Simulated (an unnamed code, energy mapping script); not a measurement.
# MnN in the zinc-blende structure: J from the energies of magnetic orders

Aim: the exchange couplings of MnN in the zinc-blende structure from the energies of a few collinear orders, and the ordering temperature that they give.

Main program and level: unnamed code; PBE with 35 % exact exchange on Mn d, ortho-atomic projectors; plane waves, collinear spin, no spin–orbit coupling.

**1. Starting point**

The structure is cubic, space group F-43m (No. 216). The conventional cell has a = 4.699 Å, b = 4.699 Å, c = 4.699 Å, α = 90.00°, β = 90.00°, γ = 90.00°. Mn has 4 N at 2.03 Å nearest. Nearest to N lie 4 Mn at 2.03 Å. zincblende prototype, lattice guessed from radii. Farther neighbours and most contacts between anions are not listed.

This cell was built for the study (zincblende prototype, lattice guessed from radii), not taken from an experiment; the compound need not form in this structure.

The cell was relaxed beforehand in the unnamed code under PBE with U = 4 eV on Mn d, ortho-atomic projectors, from parallel moments.

Exact exchange inside the open shell alone is meant to stand in for a hybrid functional at about the cost of a +U run; the other states stay uncorrected.

**2. Order 1: parallel, cell A of 4 atoms**

Each cell gets its own parallel run on the same mesh, so that most of the mesh error cancels in the differences.

input.yaml reads:

```yaml
crystal:
  lattice:
    - [0.0, -2.349605873, -2.349605873]
    - [0.0, 2.349605873, -2.349605873]
    - [4.699211746, 0.0, 0.0]
  atoms:
    - { symbol: Mn, position: [0.5, 0.5, 0.5], spin: 4.5 }
    - { symbol: Mn, position: [0.0, 0.0, 0.0], spin: 4.5 }
    - { symbol: "N", position: [0.0, 0.5, 0.75] }
    - { symbol: "N", position: [0.5, 0.0, 0.25] }
magnetization:
  spin_polarized: true
kpoints:
  mp_grid: { grid: [11, 11, 8] }
hamiltonian:
  xc: pbe
  hubbard:
    sites: [{ species: Mn, l: d, exx: { coeff: 0.35 } }]
    projectors: ortho-atomic
scf:
  occupations: { method: fermi_dirac, width: 0.05 }
output:
  eigenvalues: true
```

On the command line:

```bash
> dft run input.yaml --threads 4 --pin off --max-ram 8192MiB --backend cpu --events-out ev --progress --plain --runs-dir out
```

Numbers of over 12 decimals in the logs are rounded to 6 here.

What it wrote:

```text
Engine: dft, aarch64-unknown-linux-gnu
Pseudopotentials: kind: paw
Pseudopotential: Mn, paw, valence charge 15, recommended cutoff 420 eV (normal), Mn.paw
Pseudopotential: N, paw, valence charge 5, recommended cutoff 420 eV (normal), N.paw
Functional definition: PBE
  parameter kappa = 0.804
  parameter beta = 0.066725
  exchange = pbe_x(kappa = kappa, mu = beta*pi^2/3)
  correlation = pbe_c(beta = beta)
Crystal: 4 atoms, lattice volume = 51.885 Å³
Basis set: ecut = 420 eV, 1023 PW (Γ)
Bands: 30, of which v1, the nominal top of the filled ones, is band 20 counted from 1 (19 counted from 0)
Symmetry: 16 space group operations
Space group: F-43m (ITA 216), of the structure as read, at distance tolerance 3.7e-5 Å
Magnetic group: BNS 216.74 (UNI 1576), of the structure as read, at distance tolerance 3.7e-5 Å
k-points: 105 of 968 (time reversal used)
Non-local potential: Mn, projectors of the file, l = 0: 3, l = 1: 2, l = 2: 3, l = 3: 1
Non-local potential: N, projectors of the file, l = 0: 2, l = 1: 2, l = 2: 1
PAW form: soft (Blöchl's): semilocal exchange-correlation on the pseudo side does not see the compensation charge
PAW one-centre angular grid: Mn, 590 points (default); XC on 64 Gauss nodes
PAW one-centre angular grid: N, 110 points (default); XC on 64 Gauss nodes
Initial density: superposition of atomic densities (chi_scale 0.1, normalization cell, long waves kept (reshape's long-wave potential 0.00 eV rms))
Starting moments: Σ|m| = 9 μB on 2 of 4 sites
Initial wavefunctions: pseudopotential atomic-orbital guess
Functional: x = pbe(κ = 0.804, μ = 0.219515), c = pbe(β = 0.066725)
SCF iter   1: F=—  HF=-8548.007826 eV  |F-HF|=—  |Δ(HF+E_count)|=         —  Δρ=5.28e-2 (↑3.18e-2 ↓5.28e-2)  dr2=2.14e0  dr2_m=4.41e-1  M=8.000 μB ∫|m|=9.391 μB  β_m=1.00  ethr=3.10e-3  ⟨swp⟩=4.7  Hψ=21030  notcnv=0
preconditioner: auto → Kerker (q_TF=auto, 2.613 Å⁻¹)  [metal: Δε(μ)=0.022 eV  Ē_g=10.893 eV  σ=0.050 eV  W_gap=0.11  n_scr=14 (ndim 8)  ℏωp=25.3 eV  f_vac=0.000  D(μ)=1.85/eV (n_scr^D=14)]
spin=Collinear: Kerker preconditioning applied to the charge; magnetization (m = ρ↑ − ρ↓) channel mixes plain (no charge-response kernel on spin).
SCF iter   2: F=—  HF=-8548.459711 eV  |F-HF|=—  |Δ(HF+E_count)|=   4.52e-1  Δρ=2.22e-2 (↑2.05e-2 ↓2.22e-2)  dr2=1.02e0  dr2_m=2.49e-2  M=8.000 μB ∫|m|=9.671 μB  β_m=1.00  ethr=3.10e-3  ⟨swp⟩=2.5  Hψ=11694  notcnv=0  defer=324
SCF iter   3: F=—  HF=-8548.362376 eV  |F-HF|=—  |Δ(HF+E_count)|=   9.73e-2  Δρ=1.25e-2 (↑1.25e-2 ↓8.96e-3)  dr2=1.34e-1  dr2_m=9.91e-3  M=8.000 μB ∫|m|=9.722 μB  β_m=0.30  ethr=2.56e-3  ⟨swp⟩=2.5  Hψ=10097  notcnv=0  defer=324
SCF iter   4: F=—  HF=-8548.430797 eV  |F-HF|=—  |Δ(HF+E_count)|=   6.84e-2  Δρ=6.66e-3 (↑6.66e-3 ↓4.62e-3)  dr2=3.53e-2  dr2_m=4.02e-3  M=8.000 μB ∫|m|=9.748 μB  β_m=1.00  ethr=3.36e-4  ⟨swp⟩=2.6  Hψ=9651  notcnv=0  defer=331
SCF iter   5: F=—  HF=-8548.484308 eV  |F-HF|=—  |Δ(HF+E_count)|=   5.35e-2  Δρ=2.19e-3 (↑2.19e-3 ↓1.79e-3)  dr2=2.79e-3  dr2_m=5.09e-4  M=8.000 μB ∫|m|=9.790 μB  β_m=1.00  ethr=8.83e-5  ⟨swp⟩=2.5  Hψ=10274  notcnv=0  defer=333
SCF iter   6: F=—  HF=-8548.501617 eV  |F-HF|=—  |Δ(HF+E_count)|=   1.73e-2  Δρ=1.55e-3 (↑1.55e-3 ↓1.46e-3)  dr2=1.72e-3  dr2_m=1.27e-4  M=8.000 μB ∫|m|=9.806 μB  β_m=1.00  ethr=6.97e-6  ⟨swp⟩=1.6  Hψ=7672  notcnv=0  defer=333
SCF iter   7: F=—  HF=-8548.511913 eV  |F-HF|=—  |Δ(HF+E_count)|=   1.03e-2  Δρ=4.95e-4 (↑4.95e-4 ↓3.37e-4)  dr2=2.54e-4  dr2_m=2.14e-5  M=8.000 μB ∫|m|=9.816 μB  β_m=1.00  ethr=4.29e-6  ⟨swp⟩=2.0  Hψ=11114  notcnv=0  defer=333
SCF iter   8: F=—  HF=-8548.515838 eV  |F-HF|=—  |Δ(HF+E_count)|=   3.92e-3  Δρ=2.47e-4 (↑2.47e-4 ↓2.10e-4)  dr2=6.04e-5  dr2_m=4.70e-6  M=8.000 μB ∫|m|=9.820 μB  β_m=0.30  ethr=6.36e-7  ⟨swp⟩=2.2  Hψ=9049  notcnv=0  defer=331
Mixer restart at iter 8: flushing history
spin-set hold released at iteration 8 (site moments contracting): the magnetisation degrees of freedom join the quasi-Newton model from the next iteration; the mixer history was flushed
SCF iter   9: F=—  HF=-8548.517678 eV  |F-HF|=—  |Δ(HF+E_count)|=   1.84e-3  Δρ=1.99e-4 (↑1.96e-4 ↓1.99e-4)  dr2=4.02e-5  dr2_m=4.94e-6  M=8.000 μB ∫|m|=9.821 μB  β_m=0.65  ethr=1.51e-7  ⟨swp⟩=2.1  Hψ=9993  notcnv=0  defer=331
SCF iter  10: F=—  HF=-8548.519565 eV  |F-HF|=—  |Δ(HF+E_count)|=   1.89e-3  Δρ=1.51e-4 (↑1.51e-4 ↓7.56e-5)  dr2=6.61e-6  dr2_m=4.48e-6  M=8.000 μB ∫|m|=9.824 μB  β_m=0.70  ethr=1.01e-7  ⟨swp⟩=2.0  Hψ=10228  notcnv=0  defer=331
SCF iter  11: F=—  HF=-8548.519567 eV  |F-HF|=—  |Δ(HF+E_count)|=   2.55e-6  Δρ=3.86e-5 (↑3.86e-5 ↓3.15e-5)  dr2=9.12e-7  dr2_m=3.30e-7  M=8.000 μB ∫|m|=9.824 μB  β_m=0.70  ethr=1.65e-8  ⟨swp⟩=2.1  Hψ=9297  notcnv=0  defer=331
SCF iter  12: F=—  HF=-8548.519568 eV  |F-HF|=—  |Δ(HF+E_count)|=   5.26e-7  Δρ=3.01e-5 (↑3.01e-5 ↓1.89e-5)  dr2=4.38e-7  dr2_m=1.66e-7  M=8.000 μB ∫|m|=9.825 μB  β_m=0.79  ethr=2.28e-9  ⟨swp⟩=2.5  Hψ=9929  notcnv=0  defer=331
SCF iter  13: F=-8548.519568 eV  HF=-8548.519568 eV  |F-HF|=2.63e-8  |Δ(HF+E_count)|=   1.89e-7  Δρ=5.43e-6 (↑5.43e-6 ↓4.98e-6)  dr2=9.93e-9  dr2_m=9.85e-9  M=8.000 μB ∫|m|=9.825 μB  ethr=2.50e-10  ⟨swp⟩=4.1  Hψ=19539  notcnv=0
SCF 1 converged in 13 iterations: F = -8548.519568 eV  dr2 = 9.93e-9
  greatest PAW one-centre occupation: 1.001 electrons in one spin orbital (limit 2), on the Mn atom at site 1 (counted from 0), in its partial waves of l = 1
SCF converged after 13 iterations
Magnetization: 8.0000 μB (24.0000 up, 16.0000 down)
Absolute magnetization: 9.8248 μB (∫|ρ↑−ρ↓|, with the PAW one-centre terms)
Spin contamination: 0.6982 ħ² per cell (⟨S²⟩ above its minimum at these occupations)
Per-site moments (μB) at R_I (Å): [(3.764886, 0.839363), (3.764886, 0.839363), (-0.420752, 0.839363), (-0.420752, 0.839363)]
Free energy (F): -8548.519568 eV
Harris-Foulkes:  -8548.519568 eV  (|F-HF|=2.63e-8)
Internal energy: -8548.506231 eV  (E = F + TS)
E sigma→0 (E₀):  -8548.512900 eV
Entropy (-TS):   -0.013337 eV (-3.334 meV/atom)
Fermi energy:    10.390640 eV
--- Per-component energies (eV) ---
  E_band       = -623.371604
  E_kinetic    = 847.282636
  E_local      = -4858.962229  (includes V_loc(G=0)·N_el)
  E_nonlocal   = 585.431658
  E_hartree    = 1940.672331
  E_xc         = -341.612148
  E_vxc        = -435.692068  (∫ρ·V_xc dr)
  E_hubbard    = 15.856139  (on-site DFT+U / exact-exchange correction)
  E_vhub       = -7.715633  (the Hubbard potential's part of the band-sum identity)
  E_paw        = -2856.260889  (= ΣΔE_a)
  E_vpaw       = -635.065390  (= ΣTr[D̂ρ^β])
  E_aug_tail   = 0.000165  (compensation charges beyond the density's cutoff)
  E_ewald      = -3880.913895
  E_smearing   = -0.013337  (= −TS)
  E_closure    = -0.000000  (closes the sum)
  Σ components = -8548.519568   (vs F -8548.519568, Δ=0.00e0)
--- On-site exact exchange (per corrected site; eV) ---
  site 0 (l=d): alpha=0.3500 dc=exchange radial=all-electron (raw norm 1.0000)  F^k = [21.0300, 9.4328, 5.8157, 0.0000]  J_bar=1.0892  alpha(F0-J_bar)=6.9793
           E_x^HF=-57.511433  E_dc=-80.163060  alpha(E_x^HF-E_dc)=7.928069
  site 1 (l=d): alpha=0.3500 dc=exchange radial=all-electron (raw norm 1.0000)  F^k = [21.0300, 9.4328, 5.8157, 0.0000]  J_bar=1.0892  alpha(F0-J_bar)=6.9793
           E_x^HF=-57.511433  E_dc=-80.163060  alpha(E_x^HF-E_dc)=7.928069
--- Band table (eV; the first three rows and the last of 210) ---
  k-point 0 ↑: bands = [... 16 lower, 5.8806, 5.8806, 6.1757, 6.1768, 8.2646, 9.0796, 9.0796, 12.0763, ... 6 higher]
  k-point 1 ↑: bands = [... 16 lower, 5.8338, 5.8687, 6.0406, 6.1643, 8.5354, 9.2451, 9.2451, 11.7092, ... 6 higher]
  k-point 2 ↑: bands = [... 16 lower, 5.7704, 5.8112, 5.9028, 6.1290, 9.1377, 9.6761, 9.6761, 11.2957, ... 6 higher]
  k-point 104 ↓: bands = [... 16 lower, 12.8236, 12.8236, 13.8230, 13.8230, 14.3410, 14.3410, 15.0810, 15.0810, ... 6 higher]
Occupation matrices written to <dir>
```

It took 11 s on 4 threads of Arm Neoverse V1, shared host; peak memory 0.57 GiB; 42 s of CPU time.

Spin moment in the sphere by atom:

```csv
atom,spin moment in the sphere (μB)
Mn1,3.76
Mn2,3.76
N3,-0.42
N4,-0.42
```

The run ends ferromagnetic.

**3. Run 2 (compensated +−; cell A, 4 atoms)**

This order reverses 8 of the 12 neighbours at 3.32 Å, 0 of the 6 neighbours at 4.70 Å and 16 of the 24 neighbours at 5.75 Å, counted for an average magnetic atom.

input.yaml: that of step 2 with these lines changed.

```diff
@@ -7,3 +7,3 @@
     - { symbol: Mn, position: [0.5, 0.5, 0.5], spin: 4.5 }
-    - { symbol: Mn, position: [0.0, 0.0, 0.0], spin: 4.5 }
+    - { symbol: Mn, position: [0.0, 0.0, 0.0], spin: -4.5 }
     - { symbol: "N", position: [0.0, 0.5, 0.75] }
```

What it wrote:

```text
[...]
Crystal: 4 atoms, lattice volume = 51.885 Å³
Basis set: ecut = 420 eV, 1023 PW (Γ)
Bands: 30, of which v1, the nominal top of the filled ones, is band 20 counted from 1 (19 counted from 0)
Symmetry: 8 space group operations
[...]
k-points: 105 of 968 (time reversal used)
[...]
Starting moments: Σ|m| = 9 μB on 2 of 4 sites
Starting magnetic order: antiferromagnet; a translation exchanges its spin sublattices: spin-degenerate at every k-point
[...]
SCF iter   1: F=—  HF=-8547.369968 eV  |F-HF|=—  |Δ(HF+E_count)|=         —  Δρ=3.83e-2 (↑3.83e-2 ↓3.83e-2)  dr2=2.12e0  dr2_m=2.19e-1  M=0.000 μB ∫|m|=8.973 μB  β_m=1.00  ethr=3.10e-3  ⟨swp⟩=4.0  Hψ=21567  notcnv=0  defer=41
[...]
SCF iter  13: F=-8547.750766 eV  HF=-8547.750766 eV  |F-HF|=1.20e-10  |Δ(HF+E_count)|=   1.34e-8  Δρ=1.80e-6 (↑1.75e-6 ↓1.80e-6)  dr2=3.99e-9  dr2_m=5.53e-10  M=-0.000 μB ∫|m|=9.091 μB  ethr=2.50e-10  ⟨swp⟩=7.6  Hψ=21137  notcnv=0
SCF 1 converged in 13 iterations: F = -8547.750766 eV  dr2 = 3.99e-9
[...]
SCF converged after 13 iterations
Magnetization: -0.0000 μB (20.0000 up, 20.0000 down)
Absolute magnetization: 9.1009 μB (∫|ρ↑−ρ↓|, with the PAW one-centre terms)
[...]
Per-site moments (μB) at R_I (Å): [(3.680596, 0.839363), (-3.680596, 0.839363), (-7.303338778730915e-8, 0.839363), (-7.303338746679315e-8, 0.839363)]
Free energy (F): -8547.750766 eV
[...]
Internal energy: -8547.731226 eV  (E = F + TS)
E sigma→0 (E₀):  -8547.740996 eV
Entropy (-TS):   -0.019540 eV (-4.885 meV/atom)
Fermi energy:    9.826186 eV
[...]
--- On-site exact exchange (per corrected site; eV) ---
[...]
E_x^HF=-56.776179  E_dc=-80.032014  alpha(E_x^HF-E_dc)=8.139542
[...]
E_x^HF=-56.776186  E_dc=-80.032021  alpha(E_x^HF-E_dc)=8.139542
--- Band table (eV; the first three rows and the last of 210) ---
  k-point 0 ↑: bands = [... 16 lower, 7.6733, 7.6733, 9.6002, 10.6368, 10.6368, 12.4079, 13.9741, 14.1612, ... 6 higher]
  k-point 1 ↑: bands = [... 16 lower, 7.6714, 7.6714, 9.5492, 10.6695, 10.6695, 12.6664, 13.9990, 14.1599, ... 6 higher]
  k-point 2 ↑: bands = [... 16 lower, 7.6671, 7.6671, 9.4843, 10.7498, 10.7498, 13.2953, 14.0806, 14.1568, ... 6 higher]
  k-point 104 ↓: bands = [... 16 lower, 7.1326, 7.4109, 8.0160, 8.1161, 8.6609, 13.7107, 13.7252, 14.3152, ... 6 higher]
Occupation matrices written to <dir>
```

Run time: 11 s. Hardware: 4 threads; peak memory 0.59 GiB.

Spin moment in the sphere by atom:

```
atom  spin moment in the sphere (μB)
 Mn1                            3.68
 Mn2                           -3.68
  N3                            0.00
  N4                            0.00
```

The run ends antiferromagnetic, 385.95 meV a magnetic atom above the parallel order of its cell (energies taken at zero occupation width, not the printed F).

**4. Order 3: parallel, cell B of 4 atoms**

A new cell needs its own zero of energy.

This run holds the same structure in another cell (c 4.699 → 5.755 Å, α 90.0 → 73.2°, β 90.0 → 73.2°, γ 90.0 → 60.0°).

input.yaml, the sections that differ from step 3:

```yaml
crystal:
  lattice:
    - [0.0, -2.349605873, -2.349605873]
    - [-2.349605873, 0.0, -2.349605873]
    - [2.349605873, 2.349605873, -4.699211746]
  atoms:
    - { symbol: Mn, position: [0.5, 0.5, 0.5], spin: 4.5 }
    - { symbol: Mn, position: [0.0, 0.0, 0.0], spin: 4.5 }
    - { symbol: "N", position: [0.125, 0.125, 0.625] }
    - { symbol: "N", position: [0.625, 0.625, 0.125] }
kpoints:
  mp_grid: { grid: [13, 13, 13] }
# magnetization, hamiltonian, scf, output: as in step 3
```

What it wrote:

```text
[...]
Crystal: 4 atoms, lattice volume = 51.885 Å³
Basis set: ecut = 420 eV, 1033 PW (Γ)
Bands: 30, of which v1, the nominal top of the filled ones, is band 20 counted from 1 (19 counted from 0)
Symmetry: 12 space group operations
[...]
k-points: 231 of 2197 (time reversal used)
[...]
Starting moments: Σ|m| = 9 μB on 2 of 4 sites
[...]
k-point 1 ↑: bands = [... 16 lower, 5.8553, 5.8553, 6.1827, 6.1827, 7.3155, 11.1405, 11.1405, 11.8997, ... 6 higher]
  k-point 2 ↑: bands = [... 16 lower, 5.8511, 5.8511, 6.1456, 6.1456, 7.5896, 11.2016, 11.2016, 11.6104, ... 6 higher]
  k-point 230 ↓: bands = [... 16 lower, 13.0898, 13.1244, 13.9519, 14.0137, 14.1577, 14.2173, 15.2343, 15.2451, ... 6 higher]
Occupation matrices written to <dir>
[key lines of the parts left out:]
SCF converged after 13 iterations
Magnetization: 8.0000 μB (24.0000 up, 16.0000 down)
Free energy (F): -8548.519955 eV
Fermi energy:    10.407535 eV
```

Wall time 25 s (4 threads); peak memory 0.89 GiB; 92 s of CPU time.

The run ends ferromagnetic. For each magnetic atom its energy differs from the parallel run of the first cell by -0.33 meV, an error that one common reference would have brought in.

**5. Order 4: compensated +−, cell B of 4 atoms**

This order reverses 6 of the 12 neighbours at 3.32 Å, 6 of the 6 neighbours at 4.70 Å and 12 of the 24 neighbours at 5.75 Å, counted for an average magnetic atom.

input.yaml: that of step 4 with these lines changed.

```diff
@@ -7,3 +7,3 @@
     - { symbol: Mn, position: [0.5, 0.5, 0.5], spin: 4.5 }
-    - { symbol: Mn, position: [0.0, 0.0, 0.0], spin: 4.5 }
+    - { symbol: Mn, position: [0.0, 0.0, 0.0], spin: -4.5 }
     - { symbol: "N", position: [0.125, 0.125, 0.625] }
```

What it wrote:

```text
[...]
Crystal: 4 atoms, lattice volume = 51.885 Å³
Basis set: ecut = 420 eV, 1033 PW (Γ)
Bands: 30, of which v1, the nominal top of the filled ones, is band 20 counted from 1 (19 counted from 0)
Symmetry: 6 space group operations
[...]
k-points: 231 of 2197 (time reversal used)
[...]
Starting moments: Σ|m| = 9 μB on 2 of 4 sites
[...]
k-point 1 ↑: bands = [... 16 lower, 7.9106, 7.9106, 10.1520, 11.5741, 11.5741, 12.5091, 14.0560, 14.0560, ... 6 higher]
  k-point 2 ↑: bands = [... 16 lower, 7.8964, 7.8964, 10.0600, 11.5700, 11.5700, 12.7403, 14.0703, 14.0703, ... 6 higher]
  k-point 230 ↓: bands = [... 16 lower, 6.6410, 7.6197, 8.6026, 9.0946, 9.1698, 13.3383, 13.9842, 14.4131, ... 6 higher]
Occupation matrices written to <dir>
[key lines of the parts left out:]
SCF converged after 13 iterations
Magnetization: -0.0000 μB (20.0000 up, 20.0000 down)
Free energy (F): -8548.000151 eV
Fermi energy:    9.966662 eV
```

It took 27 s on 4 threads; peak memory 0.94 GiB.

The run ends antiferromagnetic, 262.35 meV a magnetic atom above the parallel order of its cell (energies taken at zero occupation width, not the printed F).

**6. Run 5 (parallel; cell C, 6 atoms)**

A new cell needs its own zero of energy.

input.yaml, the sections that differ from step 5:

```yaml
crystal:
  lattice:
    - [0.0, 2.349605873, 2.349605873]
    - [0.0, 2.349605873, -2.349605873]
    - [-7.048817619, -2.349605873, 0.0]
  atoms:
    - { symbol: Mn, position: [0.0, 0.0, 0.0], spin: 4.5 }
    - { symbol: Mn, position: [0.333333333, 0.333333333, 0.666666667], spin: 4.5 }
    - { symbol: Mn, position: [0.666666667, 0.666666667, 0.333333333], spin: 4.5 }
    - { symbol: "N", position: [0.416666667, 0.916666667, 0.833333333] }
    - { symbol: "N", position: [0.75, 0.25, 0.5] }
    - { symbol: "N", position: [0.083333333, 0.583333333, 0.166666667] }
kpoints:
  mp_grid: { grid: [11, 11, 11] }
# magnetization, hamiltonian, scf, output: as in step 5
```

What it wrote:

```text
[...]
Crystal: 6 atoms, lattice volume = 77.828 Å³
Basis set: ecut = 420 eV, 1531 PW (Γ)
Bands: 45, of which v1, the nominal top of the filled ones, is band 30 counted from 1 (29 counted from 0)
Symmetry: 24 space group operations
[...]
k-points: 126 of 1331 (time reversal used)
[...]
Starting moments: Σ|m| = 13.5 μB on 3 of 6 sites
[...]
k-point 1 ↑: bands = [... 26 lower, 5.8529, 5.8589, 6.0667, 6.1197, 9.2602, 9.7731, 9.7731, 9.8981, ... 11 higher]
  k-point 2 ↑: bands = [... 26 lower, 5.8673, 5.8777, 6.0370, 6.1411, 8.9400, 9.5246, 9.5246, 10.1904, ... 11 higher]
  k-point 125 ↓: bands = [... 26 lower, 12.7452, 13.8955, 13.8955, 14.1900, 14.3241, 14.3241, 14.3926, 15.0258, ... 11 higher]
Occupation matrices written to <dir>
[key lines of the parts left out:]
SCF converged after 13 iterations
Magnetization: 12.0000 μB (36.0000 up, 24.0000 down)
Free energy (F): -12822.778501 eV
Fermi energy:    10.396420 eV
```

Run time: 31 s. Hardware: 4 threads; peak memory 0.88 GiB; 2 min of CPU time.

The run ends ferromagnetic. For each magnetic atom its energy differs from the parallel run of the first cell by 0.35 meV, an error that one common reference would have brought in.

**7. Uncompensated ++− start in cell C (6 atoms)**

This order reverses 5.33 of the 12 neighbours at 3.32 Å, 1.33 of the 6 neighbours at 4.70 Å and 16 of the 24 neighbours at 5.75 Å, counted for an average magnetic atom.

input.yaml: that of step 6 with these lines changed.

```diff
@@ -8,3 +8,3 @@
     - { symbol: Mn, position: [0.333333333, 0.333333333, 0.666666667], spin: 4.5 }
-    - { symbol: Mn, position: [0.666666667, 0.666666667, 0.333333333], spin: 4.5 }
+    - { symbol: Mn, position: [0.666666667, 0.666666667, 0.333333333], spin: -4.5 }
     - { symbol: "N", position: [0.416666667, 0.916666667, 0.833333333] }
```

What it wrote:

```text
[...]
Crystal: 6 atoms, lattice volume = 77.828 Å³
Basis set: ecut = 420 eV, 1531 PW (Γ)
Bands: 45, of which v1, the nominal top of the filled ones, is band 30 counted from 1 (29 counted from 0)
Symmetry: 8 space group operations
[...]
k-points: 126 of 1331 (time reversal used)
[...]
Starting moments: Σ|m| = 13.5 μB on 3 of 6 sites
[...]
k-point 1 ↑: bands = [... 26 lower, 7.8378, 7.8378, 8.8385, 10.0036, 10.0036, 11.0868, 11.3941, 11.3941, ... 11 higher]
  k-point 2 ↑: bands = [... 26 lower, 7.8384, 7.8384, 8.8052, 9.9795, 9.9795, 10.9852, 11.4221, 11.4221, ... 11 higher]
  k-point 125 ↓: bands = [... 26 lower, 8.2482, 8.6686, 8.6725, 12.3854, 13.4937, 13.6382, 13.9103, 14.0542, ... 11 higher]
Occupation matrices written to <dir>
[key lines of the parts left out:]
SCF converged after 15 iterations
Magnetization: 3.6653 μB (31.8327 up, 28.1673 down)
Free energy (F): -12822.051606 eV
Fermi energy:    10.032978 eV
```

Elapsed: 33 s, on 4 threads; peak memory 0.91 GiB; 2.1 min of CPU time.

The run ends ferrimagnetic, 243.54 meV a magnetic atom above the parallel order of its cell (energies taken at zero occupation width, not the printed F).

(Continued in part 2 of 2.)

[Logs and program files are shortened in this print: banners, set-up blocks, solver, clock and traceback lines can be left out without a mark of their own.]

[Logs are printed without paths, hosts, clocks, repeated set-up lines and the standing remarks that a program may print on its own settings, such as how far it seeks lower states.]

[Hosts, paths, dates, database ids (printed as entryN), source tags and the programs' standing remarks are cut or masked in the printed files.]

[Where a cell is said to come from a database of computed structures, the database is the Materials Project.]
